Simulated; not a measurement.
## How fast states decay through Y2Zn2P2SeO

Aim: relax a made-up compound, Y2Zn2P2SeO, and see how good a tunnel barrier it would be. It is built by putting Se for part of the O in the YZnPO structure of space group R-3m, with the volume rescaled by atomic radii. The parent structure comes from the Materials Project.

Main program and level: unnamed code; LDA DFT, plane waves, PAW files, in the first sound run; inputs show where later runs differ.

Report form: the programs' logs are mostly left out.

The structure was built from a prototype and need not be the compound's stable phase.

## Step 1: The starting structure

The structure is trigonal, space group R3m (No. 160). The conventional cell has a = 4.014 Å, b = 4.014 Å, c = 31.320 Å, α = 90.00°, β = 90.00°, γ = 120.00°. Nearest to Y lie 1 Se at 2.33 Å and 3 O at 2.39 Å and 3 P at 3.09 Å. Y has 1 O at 2.33 Å and 3 Se at 2.39 Å and 3 P at 3.09 Å nearest. Nearest to Zn lie 4 P at 2.45 to 2.64 Å. Zn has 4 P at 2.45 to 2.64 Å nearest. Nearest to P lie 4 Zn at 2.45 to 2.64 Å and 3 Y at 3.09 Å. Nearest to P lie 4 Zn at 2.45 to 2.64 Å and 3 Y at 3.09 Å. It derives from YZnPO. Se for part of the O in the YZnPO structure of space group R-3m. Farther neighbours and most contacts between anions are not listed.

## Step 2: Relaxing the new crystal

The substituted atoms don't fit the parent's cell, so cell and atoms relax together. A small smearing keeps the run stable in case the gap closes on the way.

The input, input.yaml:

```yaml
crystal:
  lattice:
    - [2.0069273835, 1.1587000651, 10.4401539714]
    - [-2.0069273835, 1.1587000651, 10.4401539714]
    - [0.0, -2.3174001303, 10.4401539714]
  atoms:
    - { symbol: "Y", position: [0.379817, 0.379817, 0.379817] }
    - { symbol: "Y", position: [0.620183, 0.620183, 0.620183] }
    - { symbol: Zn, position: [0.196223, 0.196223, 0.196223] }
    - { symbol: Zn, position: [0.803777, 0.803777, 0.803777] }
    - { symbol: P, position: [0.888093, 0.888093, 0.888093] }
    - { symbol: P, position: [0.111907, 0.111907, 0.111907] }
    - { symbol: Se, position: [0.305282, 0.305282, 0.305282] }
    - { symbol: O, position: [0.694718, 0.694718, 0.694718] }
kpoints:
  mp_grid: { grid: [6, 6, 6] }
scf:
  occupations: { method: gaussian, width: 0.03 }
hamiltonian:
  xc: lda
output:
  forces: true
  stress: true
relax:
  f_tol: 0.02
  max_steps: 60
  cell: {}
```

Started as:

```console
$ dft run input.yaml --threads 2 --pin off --max-ram 4096MiB --backend cpu --events-out ev --progress --plain --runs-dir out
```

The job ended after 2.4 min (2 threads of Arm Neoverse V2, shared host; peak memory 0.5 GiB).

The steps of the relaxation:

```csv
step,energy less that of the first step (eV),largest force component (eV/Å),pressure (GPa),volume (Å³)
1,0.0000,5.6535,7.19,145.67
2,-1.0123,1.8887,1.58,148.16
3,-1.5988,1.9394,0.38,147.41
4,-2.1728,1.4929,0.51,145.69
5,-2.7695,0.8587,0.98,144.54
6,-3.1928,0.4982,0.65,146.59
7,-3.2328,0.2870,-0.08,148.47
8,-3.2423,0.0775,0.13,148.26
9,-3.2417,0.1444,-0.17,148.50
10,-3.2431,0.0446,-0.03,148.42
11,-3.2439,0.0177,-0.01,148.50
12*,-3.2653,0.0153,0.17,148.50
13,-3.2658,0.0167,-0.04,148.97
14*,-3.2663,0.0165,-0.04,148.97
```

Relaxation steps marked * repeat the geometry before them on a plane-wave basis chosen anew for their cell, so energy and pressure can jump there. Relaxation step 9 was tried and not accepted.

Forces are held to the 6 operations that the run works with; a distortion that breaks them can't arise in this run.

```csv
"conventional cell, symmetrised",before,after,change
a (Å),4.014,3.853,-4.0 %
b (Å),4.014,3.853,-4.0 %
c (Å),31.320,34.755,+11.0 %
volume (Å³/atom),18.21,18.62,+2.3 %
```

The atoms that moved most (Å, as changes of fractional coordinates times the final cell):

```csv
atom,dx,dy,dz,length
Y2,0.000,0.000,-0.868,0.868
O8,0.000,0.000,0.791,0.791
Y1,0.000,0.000,0.383,0.383
P5,0.000,0.000,-0.300,0.300
P6,0.000,0.000,0.275,0.275
Zn3,0.000,0.000,-0.257,0.257
Zn4,0.000,0.000,-0.111,0.111
Se7,0.000,0.000,0.087,0.087
```

Numbers from this step:

- free energy: -21383.2294 eV
- Fermi energy: 9.832 eV
- pressure: -0.03841 GPa

The largest force component on a free atom ends at 0.017 eV/Å.

## Step 3: The bulk crystal and its band edges

The energy window and the wavevectors of the next steps follow from the band edges, so these are searched first, off the mesh as well.

The input, input.yaml:

```yaml
crystal:
  lattice:
    - [1.9266801053, 1.1123692774, 11.5851477374]
    - [-1.9266801053, 1.1123692774, 11.5851477374]
    - [0.0, -2.2247385549, 11.5851477374]
  atoms:
    - { symbol: "Y", position: [0.3908398301, 0.3908398301, 0.3908398301] }
    - { symbol: "Y", position: [0.5952211805, 0.5952211805, 0.5952211805] }
    - { symbol: Zn, position: [0.1888194601, 0.1888194601, 0.1888194601] }
    - { symbol: Zn, position: [0.8005836196, 0.8005836196, 0.8005836196] }
    - { symbol: P, position: [0.8794672401, 0.8794672401, 0.8794672401] }
    - { symbol: P, position: [0.1198072161, 0.1198072161, 0.1198072161] }
    - { symbol: Se, position: [0.3077800516, 0.3077800516, 0.3077800516] }
    - { symbol: O, position: [0.717481402, 0.717481402, 0.717481402] }
kpoints:
  mp_grid: { grid: [8, 8, 8] }
  band_path: { path: [VBM, CBM], npoints: 30 }
scf:
  occupations: { method: fixed }
hamiltonian:
  xc: lda
output:
  eigenvalues: true
  write_potential: true
  write_density: true
  volumetric_format: npy
```

The job ended after 64 s (2 threads; peak memory 0.6 GiB; 2.1 min of CPU time).

This step gave:

```
free energy         : -21383.2490 eV
Fermi energy        : 9.648 eV
gap on the k-mesh   : 0.3695 eV
gap on path         : 0.3695 eV, by band count; negative where bands overlap
direct gap on path  : 1.391 eV
edge places on path : 0, 0.9457 1/A along the path
```

The electronic bands at the labelled points (eV, zero at the Fermi level (highest filled level under fixed occupations); v1 is the highest filled band, c1 the lowest empty one):

```csv
point,v4,v3,v2,v1,c1,c2,c3,c4
VBM,-0.67,-0.67,0.00,0.00,1.39,1.63,1.91,1.91
halfway,-1.68,-1.50,-1.11,-1.00,0.99,2.16,2.54,2.77
CBM,-2.11,-1.85,-1.65,-1.44,0.37,1.87,2.48,2.80
```

The searched edges give 0.370 eV, as on the mesh.

## Step 4: Complex bands

This step: LDA DFT, plane waves, PAW files; complex bands by layer matching along the plane's normal.

The same crystal is laid in a cell whose first two vectors span the (001) plane (indices of the standard conventional cell, whose axes can be ordered otherwise than in the bulk input). At fixed energy and wavevector in the plane the solver finds all kz, real and complex. A few wavevectors are listed, (0, 0), (-0.5, 0) and (0.5, 0) (two of them one point) in units of the plane's reciprocal vectors; the slowest state needn't be among them.

The input, input.yaml:

```yaml
crystal:
  lattice:
    - [3.853360211, 0.0, 0.0]
    - [1.926680105, 3.337107832, 0.0]
    - [1.926680105, -1.112369277, 11.585147737]
  atoms:
    - { symbol: "Y", position: [0.7816796602, 0.6091601699, 0.8274805097] }
    - { symbol: "Y", position: [0.190442361, 0.4047788195, 0.2143364585] }
    - { symbol: Zn, position: [0.3776389202, 0.8111805399, 0.4335416197] }
    - { symbol: Zn, position: [0.6011672392, 0.1994163804, 0.5982491412] }
    - { symbol: P, position: [0.7589344802, 0.1205327599, 0.3615982797] }
    - { symbol: P, position: [0.2396144322, 0.8801927839, 0.6405783517] }
    - { symbol: Se, position: [0.6155601032, 0.6922199484, 0.0766598452] }
    - { symbol: O, position: [0.434962804, 0.282518598, 0.847555794] }
kpoints:
  mp_grid: { grid: [8, 8, 8] }
scf:
  occupations: { method: fixed }
hamiltonian:
  xc: lda
output:
  eigenvalues: true
  transmission:
    leads: [[0, 0]]
    kpoints: [[0.0, 0.0], [-0.5, 0.0], [0.5, 0.0]]
    e_range: [-1.0, 1.37]
    de: 0.06
```

Wall time 41 s (2 threads); peak memory 0.6 GiB; 70 s of CPU time.

Numbers from this step:

| Quantity | Value |
| --- | --- |
| level to which the leads are filled | 0.1848 eV from the Fermi level |
| decay constant at the filling level, zone centre | 0.1652 Å⁻¹ |
| decay constant at the filling level, slowest listed point | 0.1652 Å⁻¹ |

K parallel (0, 0); values up to 1.5 1/Å, a degenerate pair printed once or twice; energies at which all values exceed this have no row. The Im kz of the slowest decaying states by energy, zero at the highest filled level on the SCF mesh:

```csv
energy (eV),decay 1 (Å⁻¹),decay 2 (Å⁻¹),decay 3 (Å⁻¹),decay 4 (Å⁻¹)
-1.000,0.613,0.841,1.10,-
-0.820,0.563,0.819,1.10,-
-0.640,0.238,0.694,0.795,1.09
-0.520,0.0567,0.331,0.715,0.777
-0.340,0.106,0.323,0.730,0.747
-0.160,0.133,0.259,0.713,0.735
0.020,0.132,0.152,0.676,0.733
0.200,0.165,0.286,0.634,0.727
0.320,0.171,0.319,0.604,0.721
0.500,0.178,0.346,0.554,0.710
0.680,0.180,0.360,0.499,0.696
0.860,0.177,0.365,0.434,0.678
0.980,0.170,0.366,0.385,0.664
1.160,0.135,0.301,0.363,0.640
1.340,0.232,0.356,0.609,0.971
```

K parallel (-0.5, 0); values up to 1.5 1/Å, a degenerate pair printed once or twice; energies at which all values exceed this have no row. Im kz of the slowest decaying states against energy, zero at the highest filled level on the SCF mesh:

```csv
energy (eV),decay 1 (Å⁻¹),decay 2 (Å⁻¹),decay 3 (Å⁻¹),decay 4 (Å⁻¹)
-1.000,0.235,0.399,0.426,0.444
-0.880,0.267,0.391,0.437,0.445
-0.760,0.292,0.381,0.446,1.38
-0.640,0.312,0.370,0.449,1.38
-0.520,0.329,0.357,0.451,1.38
-0.400,0.342,0.342,0.453,1.36
-0.280,0.325,0.353,0.447,0.460
-0.160,0.304,0.362,0.443,0.464
-0.040,0.278,0.369,0.439,0.468
0.020,0.263,0.372,0.437,0.471
0.080,0.246,0.375,0.435,0.473
0.200,0.200,0.379,0.430,0.477
0.260,0.167,0.381,0.427,0.480
0.380,0.384,0.421,0.486,1.30
0.500,0.0791,0.385,0.415,0.493
0.620,0.156,0.385,0.408,0.503
0.740,0.184,0.385,0.400,0.516
0.860,0.196,0.383,0.392,0.536
0.980,0.199,0.381,0.383,0.567
1.100,0.196,0.374,0.378,0.637
1.220,0.186,0.364,0.373,0.679
1.340,0.169,0.354,0.368,0.552
```

K parallel (0.5, 0); values up to 1.5 1/Å, a degenerate pair printed once or twice; energies at which all values exceed this have no row. Im kz of the slowest decaying states against energy, zero at the highest filled level on the SCF mesh:

```csv
energy (eV),decay 1 (Å⁻¹),decay 2 (Å⁻¹),decay 3 (Å⁻¹),decay 4 (Å⁻¹)
-1.000,0.235,0.399,0.426,0.444
-0.820,0.281,0.386,0.444,1.38
-0.640,0.312,0.370,0.449,1.38
-0.520,0.329,0.357,0.451,1.38
-0.340,0.334,0.348,0.449,0.457
-0.160,0.304,0.362,0.443,0.464
0.020,0.263,0.372,0.437,0.471
0.200,0.200,0.379,0.430,0.477
0.320,0.118,0.382,0.424,0.483
0.500,0.0791,0.385,0.415,0.493
0.680,0.173,0.385,0.404,0.509
0.860,0.196,0.383,0.392,0.536
0.980,0.199,0.381,0.383,0.567
1.160,0.192,0.369,0.376,0.750
1.340,0.169,0.354,0.368,0.552
```

At the listed wavevectors the last open channel is at -0.64 eV and the next at +0.38 eV on the grid, wider than the gap, since narrow bands can fall between grid energies. At +0.20 eV, the grid energy nearest the filling level (the middle of the gap on the SCF mesh), the slowest state at the listed wavevectors decays with κ = 0.165 Å⁻¹, its amplitude falling by e over 6.1 Å. Through 1 nm of this crystal that state's transmission falls by exp(−2 × 0.165 Å⁻¹ × 10 Å) = 0.037.

## Step 5: Decay over the two-dimensional zone

The listed points could miss the slowest state, so one energy near mid-gap is solved on a mesh of 10×10.

Changes to input.yaml since step 4:

```diff
@@ -22,6 +22,2 @@
   eigenvalues: true
-  transmission:
-    leads: [[0, 0]]
-    kpoints: [[0.0, 0.0], [-0.5, 0.0], [0.5, 0.0]]
-    e_range: [-1.0, 1.37]
-    de: 0.06
+  transmission: { leads: [[0, 0]], kmesh: [10, 10], e_range: [0.18, 0.19], de: 0.05 }
```

Wall time 32 s (2 threads); peak memory 0.61 GiB; 63 s of CPU time.

This step gave:

| Property | Result |
| --- | --- |
| least decay constant on the mesh | 0.164 Å⁻¹ |

Slowest decay constant (1/Å; 0 where a channel is open) over k1 and k2. At 0.1800 eV from the Fermi level.

Ten even steps from '_' (0.164) to '@' (0.357):
```
@@%%@@%%@@--%%%%%%--
@@@@@@@@%%==++++==%%
@@%%@@%%++==**==++%%
@@@@%%++**----**++%%
::--====--__--====--
@@%%++**----**++%%@@
@@%%++==**==++%%@@%%
@@%%==++++==%%@@@@@@
@@--%%%%%%--@@%%@@%%
::@@@@@@@@::@@@@@@@@
```
Columns: k1 (b1) from -0.5 to 0.4; rows upwards: k2 (b2) from -0.5 to 0.4.

The least value on the mesh is 0.164 Å⁻¹ at +0.18 eV. At that energy the listed points give about 0.164 Å⁻¹ by interpolation, so the mesh holds no clearly slower state.

## Step 6: Band edges at another level

This step: PBE DFT, plane waves, PAW files.

The edges again with PBE, at the same atoms.

The input, input.yaml:

```yaml
crystal:
  lattice:
    - [1.9266801053, 1.1123692774, 11.5851477374]
    - [-1.9266801053, 1.1123692774, 11.5851477374]
    - [0.0, -2.2247385549, 11.5851477374]
  atoms:
    - { symbol: "Y", position: [0.3908398301, 0.3908398301, 0.3908398301] }
    - { symbol: "Y", position: [0.5952211805, 0.5952211805, 0.5952211805] }
    - { symbol: Zn, position: [0.1888194601, 0.1888194601, 0.1888194601] }
    - { symbol: Zn, position: [0.8005836196, 0.8005836196, 0.8005836196] }
    - { symbol: P, position: [0.8794672401, 0.8794672401, 0.8794672401] }
    - { symbol: P, position: [0.1198072161, 0.1198072161, 0.1198072161] }
    - { symbol: Se, position: [0.3077800516, 0.3077800516, 0.3077800516] }
    - { symbol: O, position: [0.717481402, 0.717481402, 0.717481402] }
kpoints:
  mp_grid: { grid: [8, 8, 8] }
  band_path: { path: [VBM, CBM], npoints: 30 }
scf:
  occupations: { method: fixed }
hamiltonian:
  xc: pbe
output:
  eigenvalues: true
```

Elapsed: 59 s, on 2 threads; peak memory 0.61 GiB; 2 min of CPU time.

Numbers from this step:

```yaml
free_energy: -21892.0686 eV
fermi_energy: 9.933 eV
gap_on_the_k_mesh: 0.4508 eV
gap_on_path: 0.4508 eV, by band count; negative where bands overlap
direct_gap_on_path: 1.516 eV
```

The electronic bands at the labelled points (eV, zero at the Fermi level (highest filled level under fixed occupations); v1 is the highest filled band, c1 the lowest empty one):

```csv
point,v4,v3,v2,v1,c1,c2,c3,c4
VBM,-0.67,-0.67,0.00,0.00,1.52,1.74,1.99,1.99
halfway,-1.63,-1.50,-1.11,-0.99,1.07,2.27,2.66,2.88
CBM,-2.06,-1.84,-1.64,-1.44,0.45,2.00,2.59,2.91
```

The searched edges give 0.451 eV, as on the mesh.

## Step 7: Complex bands at another level

This step: PBE DFT, plane waves, PAW files; complex bands by layer matching along the plane's normal.

The complex bands at that level, over its own gap, at (0, 0) and (-0.5, 0).

The input, input.yaml:

```yaml
crystal:
  lattice:
    - [3.853360211, 0.0, 0.0]
    - [1.926680105, 3.337107832, 0.0]
    - [1.926680105, -1.112369277, 11.585147737]
  atoms:
    - { symbol: "Y", position: [0.7816796602, 0.6091601699, 0.8274805097] }
    - { symbol: "Y", position: [0.190442361, 0.4047788195, 0.2143364585] }
    - { symbol: Zn, position: [0.3776389202, 0.8111805399, 0.4335416197] }
    - { symbol: Zn, position: [0.6011672392, 0.1994163804, 0.5982491412] }
    - { symbol: P, position: [0.7589344802, 0.1205327599, 0.3615982797] }
    - { symbol: P, position: [0.2396144322, 0.8801927839, 0.6405783517] }
    - { symbol: Se, position: [0.6155601032, 0.6922199484, 0.0766598452] }
    - { symbol: O, position: [0.434962804, 0.282518598, 0.847555794] }
kpoints:
  mp_grid: { grid: [8, 8, 8] }
scf:
  occupations: { method: fixed }
hamiltonian:
  xc: pbe
output:
  eigenvalues: true
  transmission:
    leads: [[0, 0]]
    kpoints: [[0.0, 0.0], [-0.5, 0.0]]
    e_range: [-1.0, 1.45]
    de: 0.06
```

Elapsed: 38 s, on 2 threads; peak memory 0.6 GiB.

This step gave:

- level to which the leads are filled: 0.2254 eV from the Fermi level
- decay constant at the filling level, zone centre: 0.1707 Å⁻¹
- decay constant at the filling level, slowest listed point: 0.1707 Å⁻¹

(Part 1 of 2 ends here.)

[Logs are printed without paths, hosts, clocks, repeated set-up lines and the standing remarks that a program may print on its own settings, such as how far it seeks lower states.]

[Hosts, paths, dates, database ids (printed as entryN), source tags and the programs' standing remarks are cut or masked in the printed files.]
